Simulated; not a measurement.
# Simulated STM of Rh(110)-(1x3)-Mn surface alloy, part 4 of 5

Aim: Tersoff-Hamann images and vacuum spectra of Rh(110)-(1x3)-Mn surface alloy.

Plane-wave DFT, PBE, built-in PAW (the session's first sound run).

So far, work function, upper face (eV): step 2 (relaxation, PBE) 4.37; step 3 (band densities for the images, PBE) 4.37; step 4 (another functional: hamiltonian.xc = "lda") 4.73.

### Step 5. Another functional: hamiltonian.xc = "r2scan"

This step: plane-wave DFT, r2SCAN, built-in PAW; Tersoff-Hamann images, but for the change named below.

The geometry is kept and the functional is r2SCAN; other changes against the main runs: but for the change named below files and cutoff 420 → 500.

input.yaml reads:

```yaml
crystal:
  lattice:
    - [11.4, 0.0, 0.0]
    - [0.0, 2.6870057685, 0.0]
    - [0.0, 0.0, 22.674011537]
  atoms:
    - { symbol: Rh, position: [1.7e-09, 0.0, 0.374878525] }
    - { symbol: Rh, position: [0.3333333317, 0.0, 0.374878525] }
    - { symbol: Rh, position: [0.6666666667, 0.0, 0.374878525] }
    - { symbol: Rh, position: [0.1666666667, 0.5, 0.4341315108] }
    - { symbol: Rh, position: [0.5000000017, 0.5, 0.4341315108] }
    - { symbol: Rh, position: [0.8333333317, 0.5, 0.4341315108] }
    - { symbol: Rh, position: [0.0001298589, 0.0, 0.4915868864] }
    - { symbol: Rh, position: [0.3332034744, 0.0, 0.4915868864] }
    - { symbol: Rh, position: [0.6666666667, 0.0, 0.4923353459] }
    - { symbol: Rh, position: [0.1666666667, 0.5, 0.5559940945] }
    - { symbol: Rh, position: [0.5038692779, 0.5, 0.5574279023] }
    - { symbol: Rh, position: [0.8294640555, 0.5, 0.5574279023] }
    - { symbol: Rh, position: [-0.0010178659, 0.0, 0.6077581772] }
    - { symbol: Rh, position: [0.3343511993, 0.0, 0.6077581772] }
    - { symbol: Mn, position: [0.6666666667, 0.0, 0.6072051896], spin: 3.5 }
magnetization:
  spin_polarized: true
kpoints:
  mp_grid: { grid: [6, 22, 1] }
hamiltonian:
  xc: r2scan
scf:
  occupations: { method: fermi_dirac, width: 0.05 }
  convergence: { dr2_threshold: 1.0e-09 }
  n_extra_bands: 30
efield:
  axis: 3
  dipole_correction: true
  ramp_position: 0.97
  ramp_width: 0.06
output:
  band_densities: [{ e_range: [-0.4, 0] }, { e_range: [0, 0.4] }]
  write_potential: true
  write_density: true
  volumetric_format: npy
```

On the command line:

```console
dft run input.yaml --threads 8 --pin off --max-ram 12288MiB --backend cpu --events-out ev --progress --plain --runs-dir out
```

Numbers of over 12 decimals in the logs are rounded to 6 here.

What it wrote:

```text
[...]
Crystal: 15 atoms, lattice volume = 694.547 Å³
Basis set: ecut = 500 eV, 17555 PW (Γ), exchange–correlation on 360×80×720 points (64 copies of the dense FFT grid, shifted against one another)
Bands: 157, of which v1, the nominal top of the filled ones, is band 127 counted from 1 (126 counted from 0)
Symmetry: 4 space group operations
k-points: 48 of 132
[...]
Starting moments: Σ|m| = 3.5 μB on 1 of 15 sites
[...]
SCF iter   1: F=—  HF=-93712.737569 eV  |F-HF|=—  |Δ(HF+E_count)|=         —  Δρ=2.77e-2 (↑2.77e-2 ↓2.64e-2)  dr2=2.98e1  dr2_τ=1.43e-1  dr2_m=4.76e-1  M=3.788 μB ∫|m|=4.480 μB  β_m=1.00  ethr=3.10e-3  p=0.000 e·Å  D=2.52e-6 V/Å  ΔV_dip=-0.00 eV  dr2_dipole=7.77e-1  V_vac-E_F(+/−)=6.05/6.05 eV  ⟨swp⟩=8.2  Hψ=64823  notcnv=0  defer=415
[...]
SCF iter  40: F=-93708.836423 eV  HF=-93708.836423 eV  |F-HF|=1.47e-9  |Δ(HF+E_count)|=  3.35e-10  Δρ=7.98e-8 (↑7.98e-8 ↓5.48e-8)  dr2=7.46e-10  dr2_τ=2.53e-12  dr2_m=2.74e-12  M=-2.534 μB ∫|m|=11.788 μB  ethr=1.00e-12  p=0.027 e·Å  D=7.13e-3 V/Å  ΔV_dip=-0.16 eV  dr2_dipole=1.18e-11  V_vac-E_F(+/−)=4.28/4.44 eV  ⟨swp⟩=5.4  Hψ=39121  notcnv=0
SCF 1 converged in 40 iterations: F = -93708.836423 eV  dr2 = 7.46e-10
[...]
at 4 of the mixer's solves, the last at iteration 18, it left a direction of its history that read negative out of its fit and stepped the other way along it
[...]
this state was not tested for a lower state beside it, because the mixer in use, unlike msr1, does not test its closes by its own steps (another_mixer; see scf.mixing.algorithm and scf.lower_state_search)
SCF converged after 40 iterations
an eigenvalue changed by more than its tolerance at an iteration that met the thresholds in force, so the SCF went on 2 times, its first undamped step at iteration 36: the last check found none over its tolerance
Magnetization: -2.5340 μB (125.2330 up, 127.7670 down)
Absolute magnetization: 11.7825 μB (∫|ρ↑−ρ↓|, with the PAW one-centre terms)
[...]
Per-site moments (μB) at R_I (Å): [(-0.596451, 1.091577), (-0.596451, 1.091577), (-1.096616, 1.098577), (-0.444974, 1.099645), (-0.499667, 1.100515), (-0.499667, 1.100515), (-0.196602, 1.086567), (-0.196602, 1.086567), (-0.146726, 1.074381), (-0.563745, 1.078575), (-0.254212, 1.053546), (-0.254212, 1.053546), (-0.654088, 1.078575), (-0.654088, 1.078575), (3.946492, 1.053546)]
Free energy (F): -93708.836423 eV
[...]
Internal energy: -93708.678005 eV  (E = F + TS)
E sigma→0 (E₀):  -93708.757214 eV
Entropy (-TS):   -0.158418 eV (-10.561 meV/atom)
Fermi energy:    3.401787 eV
Dipole field:    D = 0.007128 V/Å  (p = 0.027361 e·Å, saw-weighted, corrected)
Work function:   Φ+ = 4.2768 eV   Φ− = 4.4384 eV
[...]
--- Band table (eV; the first three rows and the last of 96) ---
  k-point 0 ↑: bands = [... 123 lower, 2.9205, 3.0266, 3.2050, 3.2581, 3.2697, 3.3892, 3.5884, 3.6581, ... 26 higher]
  k-point 1 ↑: bands = [... 123 lower, 2.9472, 3.0447, 3.1662, 3.2172, 3.3835, 3.4046, 3.4904, 3.5947, ... 26 higher]
  k-point 2 ↑: bands = [... 123 lower, 2.9788, 3.0386, 3.1464, 3.1698, 3.3402, 3.4021, 3.5258, 3.6269, ... 26 higher]
  k-point 47 ↓: bands = [... 123 lower, 3.8242, 3.9080, 3.9126, 3.9167, 3.9737, 4.0239, 4.0524, 4.8045, ... 26 higher]
--- Band densities, each state counted as filled ---
  window                                       electrons  max residual (eV)  cut levels
  e_range: [-0.4, 0]                 4.325758 + 3.962121             3.1e-6           0
  e_range: [0, 0.4]                  5.121212 + 3.924242             1.2e-5           0
```

Run time: 44 min. Hardware: 8 threads of Arm Neoverse N1, shared host; peak memory 11 GiB; 5.7 h of CPU time.

Numbers from this step:

```yaml
energy_at_zero_smearing: -93708.7572 eV
total_moment: -2.534 μB
work_function_upper_face: 4.277 eV
work_function_lower_face: 4.438 eV
dipole_along_the_normal: 0.02736 e·Å
decay_constant_at_minus_0p4_v: 1.181 Å⁻¹
decay_constant_at_plus_0p4_v: 1.091 Å⁻¹
step_between_the_vacuum_levels: -0.1616 eV
```

Tip height over the top atom over a1 and a2. Constant current at the density 2.295e-05 e/Å^3, sample bias -0.4 V.

Ten even steps from '0' (3.32 Å) to '9' (3.64 Å):
```
998644468999752001355531002579
998643468999752001355531002579
998643468999752001355531002579
998643468999742001355531002479
998643468998742001355531002478
997643467998742001355531002478
997543457998741001355531001478
987533357898741001355531001478
987532357898641001355531001468
987532357898641001355531001468
987532357898641001355531001468
987533357898741001355531001478
997543457998741001355531001478
997643467998742001355531002478
998643468998742001355531002478
998643468999742001355531002479
998643468999752001355531002579
998643468999752001355531002579
998644468999752001355531002579
998644468999752001355531002579
```
Columns: a1 from 0 to 0.967; rows upwards: a2 from 0 to 0.95.

Tip height over the top atom over a1 and a2. Constant current at the density 2.698e-05 e/Å^3, sample bias -0.4 V, tip polarisation 0.4 along the up spin.

Values in Å, 12 rows by 16 columns, each cell a mean:
```
3.65 3.59 3.50 3.51 3.61 3.64 3.57 3.41 3.30 3.39 3.49 3.48 3.37 3.30 3.43 3.59
3.64 3.59 3.50 3.51 3.60 3.64 3.57 3.40 3.29 3.39 3.49 3.48 3.37 3.30 3.42 3.58
3.64 3.58 3.49 3.50 3.60 3.64 3.57 3.40 3.29 3.39 3.49 3.48 3.37 3.30 3.42 3.58
3.63 3.58 3.48 3.49 3.59 3.63 3.56 3.39 3.29 3.38 3.48 3.47 3.37 3.30 3.41 3.57
3.63 3.57 3.48 3.49 3.58 3.63 3.56 3.39 3.29 3.38 3.48 3.47 3.36 3.29 3.41 3.57
3.63 3.57 3.47 3.49 3.58 3.62 3.55 3.39 3.29 3.38 3.48 3.47 3.36 3.29 3.41 3.57
3.63 3.57 3.48 3.49 3.58 3.62 3.55 3.39 3.29 3.38 3.48 3.47 3.36 3.29 3.41 3.57
3.63 3.58 3.48 3.49 3.59 3.63 3.56 3.39 3.29 3.38 3.48 3.47 3.36 3.30 3.41 3.57
3.64 3.58 3.49 3.50 3.59 3.63 3.56 3.40 3.29 3.39 3.48 3.48 3.37 3.30 3.42 3.58
3.64 3.59 3.50 3.51 3.60 3.64 3.57 3.40 3.29 3.39 3.49 3.48 3.37 3.30 3.42 3.58
3.65 3.59 3.50 3.51 3.60 3.64 3.57 3.41 3.30 3.39 3.49 3.48 3.37 3.30 3.43 3.59
3.65 3.59 3.50 3.51 3.61 3.65 3.57 3.41 3.30 3.39 3.49 3.48 3.37 3.31 3.43 3.59
```
Columns: a1 from 0 to 0.967; rows upwards: a2 from 0 to 0.95.

Tip height over the top atom over a1 and a2. Constant current at the density 5.692e-05 e/Å^3, sample bias +0.4 V.

Ten even steps from '_' (3.28 Å) to '@' (3.68 Å):
```
@@@@##++------++##@@@@@@@@##++--..______________..--++##@@@@
@@@@##++------++##@@@@@@@@##++--..______________..--++##@@@@
@@@@##++--::--++##@@@@@@@@##++--..______________..--++##@@@@
@@@@##++--::--++##@@@@@@%%##++--..______________..--++##%%@@
@@%%##++--::--++##%%@@@@%%##++::..______________..::++##%%@@
@@%%##++--::--++##%%@@@@%%##++::__________________::++##%%@@
@@%%##++--::--++##%%@@@@%%##++::__________________::++##%%@@
@@%%##++--::--++##%%@@@@%%##++::__________________::++##%%@@
@@%%##++--::--++##%%@@@@%%##==::__________________::==##%%@@
@@%%**==--::--==**%%@@@@%%##==::__________________::==##%%@@
@@%%##++--::--++##%%@@@@%%##==::__________________::==##%%@@
@@%%##++--::--++##%%@@@@%%##++::__________________::++##%%@@
@@%%##++--::--++##%%@@@@%%##++::__________________::++##%%@@
@@%%##++--::--++##%%@@@@%%##++::__________________::++##%%@@
@@%%##++--::--++##%%@@@@%%##++::..______________..::++##%%@@
@@@@##++--::--++##@@@@@@%%##++--..______________..--++##%%@@
@@@@##++--::--++##@@@@@@@@##++--..______________..--++##@@@@
@@@@##++------++##@@@@@@@@##++--..______________..--++##@@@@
@@@@##++------++##@@@@@@@@##++--..______________..--++##@@@@
@@@@##++------++##@@@@@@@@##++--..______________..--++##@@@@
```
Columns: a1 from 0 to 0.967; rows upwards: a2 from 0 to 0.95.

Tip height over the top atom over a1 and a2. Constant current at the density 5.145e-05 e/Å^3, sample bias +0.4 V, tip polarisation 0.4 along the up spin.

Ten even steps from '0' (3.32 Å) to '9' (3.66 Å):
```
997532357999975200011100025799
987532357899975200011100025799
987532357899975200011100025799
987422247899875200011100025789
986421246899874200011100024789
986421246899874200011100024789
986421246899864200011100024689
986421246899864200011100024689
986421246899864200011100024689
986421246899864200011100024689
986421246899864200011100024689
986421246899864200011100024689
986421246899864200011100024689
986421246899874200011100024789
986421246899874200011100024789
987422247899875200011100025789
987532357899975200011100025799
987532357899975200011100025799
997532357999975200011100025799
997532357999975200011100025799
```
Columns: a1 from 0 to 0.967; rows upwards: a2 from 0 to 0.95.

Site moment by atom:

| atom | site moment (μB) |
| --- | --- |
| Rh1 | -0.60 |
| Rh2 | -0.60 |
| Rh3 | -1.10 |
| Rh4 | -0.44 |
| Rh5 | -0.50 |
| Rh6 | -0.50 |
| Rh7 | -0.20 |
| Rh8 | -0.20 |
| Rh9 | -0.15 |
| Rh10 | -0.56 |
| Rh11 | -0.25 |
| Rh12 | -0.25 |
| Rh13 | -0.65 |
| Rh14 | -0.65 |
| Mn15 | 3.95 |

The work function comes to 4.28 eV, -0.09 eV from the first level.

### Step 6. Varying the input

This step: plane-wave DFT, PBE, built-in PAW; Tersoff-Hamann images.

A run with a changed input: it repeats the earlier run that gave the images with kpoints.mp_grid.grid from [6, 22, 1] to [2, 6, 1]; its output block differs too.

input.yaml: that of step 5 with these lines changed.

```diff
@@ -24,5 +24,5 @@
 kpoints:
-  mp_grid: { grid: [6, 22, 1] }
+  mp_grid: { grid: [2, 6, 1] }
 hamiltonian:
-  xc: r2scan
+  xc: pbe
 scf:
```

What it wrote:

```text
[...]
Crystal: 15 atoms, lattice volume = 694.547 Å³
Basis set: ecut = 420 eV, 13661 PW (Γ)
Bands: 157, of which v1, the nominal top of the filled ones, is band 127 counted from 1 (126 counted from 0)
Symmetry: 4 space group operations
k-points: 8 of 12
[...]
Starting moments: Σ|m| = 3.5 μB on 1 of 15 sites
[...]
SCF iter   1: F=—  HF=-93536.581319 eV  |F-HF|=—  |Δ(HF+E_count)|=         —  Δρ=2.97e-2 (↑2.97e-2 ↓2.87e-2)  dr2=3.57e1  dr2_m=3.16e-1  M=3.721 μB ∫|m|=4.449 μB  β_m=1.00  ethr=3.10e-3  p=-0.000 e·Å  D=-4.18e-6 V/Å  ΔV_dip=0.00 eV  dr2_dipole=9.22e-1  V_vac-E_F(+/−)=5.80/5.80 eV  ⟨swp⟩=8.3  Hψ=10941  notcnv=0  defer=58
[...]
SCF iter  20: F=-93530.310893 eV  HF=-93530.310893 eV  |F-HF|=9.31e-10  |Δ(HF+E_count)|=  3.49e-10  Δρ=1.49e-7 (↑1.49e-7 ↓1.31e-7)  dr2=7.88e-10  dr2_m=4.52e-11  M=1.655 μB ∫|m|=6.651 μB  ethr=1.00e-12  p=0.031 e·Å  D=8.08e-3 V/Å  ΔV_dip=-0.18 eV  dr2_dipole=8.12e-12  V_vac-E_F(+/−)=4.36/4.54 eV  ⟨swp⟩=14.1  Hψ=10373  notcnv=0
SCF 1 converged in 20 iterations: F = -93530.310893 eV  dr2 = 7.88e-10
[...]
SCF converged after 20 iterations
Magnetization: 1.6548 μB (127.3274 up, 125.6726 down)
Absolute magnetization: 6.6484 μB (∫|ρ↑−ρ↓|, with the PAW one-centre terms)
[...]
Per-site moments (μB) at R_I (Å): [(0.059795, 1.091577), (0.059795, 1.091577), (-0.571149, 1.098577), (0.00192018, 1.099645), (-0.144548, 1.100515), (-0.144548, 1.100515), (-0.088576, 1.086567), (-0.088576, 1.086567), (-0.157663, 1.074381), (-0.209833, 1.078575), (-0.140684, 1.053546), (-0.140684, 1.053546), (-0.260882, 1.078575), (-0.260882, 1.078575), (3.563369, 1.053546)]
Free energy (F): -93530.310893 eV
[...]
Internal energy: -93530.085506 eV  (E = F + TS)
E sigma→0 (E₀):  -93530.198199 eV
Entropy (-TS):   -0.225387 eV (-15.026 meV/atom)
Fermi energy:    3.378109 eV
Dipole field:    D = 0.008086 V/Å  (p = 0.031035 e·Å, saw-weighted, corrected)
Work function:   Φ+ = 4.3575 eV   Φ− = 4.5409 eV
[...]
--- Band table (eV; the first three rows and the last of 16) ---
  k-point 0 ↑: bands = [... 123 lower, 2.8304, 2.8948, 3.1225, 3.1593, 3.1593, 3.2060, 3.4338, 3.4559, ... 26 higher]
  k-point 1 ↑: bands = [... 123 lower, 2.8983, 2.9229, 2.9497, 3.0007, 3.1049, 3.1830, 3.2755, 3.3451, ... 26 higher]
  k-point 2 ↑: bands = [... 123 lower, 3.1833, 3.1966, 3.2778, 3.3286, 3.4200, 3.5222, 3.5746, 3.6160, ... 26 higher]
  k-point 7 ↓: bands = [... 123 lower, 3.9884, 4.0214, 4.0221, 4.0459, 4.0589, 4.1480, 4.1563, 4.2738, ... 26 higher]
--- Band densities, each state counted as filled ---
  window                                       electrons  max residual (eV)  cut levels
  e_range: [-0.4, 0]                 5.000000 + 5.416667             2.4e-6           0
  e_range: [0, 0.4]                  5.750000 + 4.750000             1.1e-5           0
```

Wall time 1.8 min (8 threads); peak memory 4.6 GiB.

| quantity | this run | earlier run | difference |
| --- | --- | --- | --- |
| work function, upper face (eV) | 4.358 | 4.368 | -0.010 |
| work function, lower face (eV) | 4.541 | 4.537 | 0.0043 |
| dipole along the normal (e·Å) | 0.03103 | 0.02858 | 0.0025 |
| total moment (μB) | 1.655 | 2.321 | -0.67 |
| decay constant at -0.4 V (Å⁻¹) | 1.163 | 1.172 | -0.0089 |
| corrugation at -0.4 V, setpoint from 3.5 Å (Å) | 0.3050 | 0.3419 | -0.037 |
| corrugation at -0.4 V, setpoint from 3.5 Å, polarised tip (Å) | 0.3477 | 0.3625 | -0.015 |
| decay constant at +0.4 V (Å⁻¹) | 1.068 | 1.069 | -0.0011 |
| corrugation at +0.4 V, setpoint from 3.5 Å (Å) | 0.7373 | 0.5044 | 0.23 |

What moves beyond 0.01 in its unit (for the dipole 0.5 % and 5e-5 e·Å, for corrugations under 0.1 Å a tenth of their size): total moment (-0.666 μB), corrugation at +0.4 V, setpoint from 3.5 Å (+0.233 Å), dipole along the normal (+0.00246 e·Å), corrugation at -0.4 V, setpoint from 3.5 Å (-0.0368 Å) and corrugation at -0.4 V, setpoint from 3.5 Å, polarised tip (-0.0148 Å), among others.

The change shows in the results, which are not taken further.

[end of part 4 of 5]

[Logs are printed without paths, hosts, clocks, repeated set-up lines and the standing remarks that a program may print on its own settings, such as how far it seeks lower states.]

[Hosts, paths, dates, database ids (printed as entryN), source tags and the programs' standing remarks are cut or masked in the printed files.]
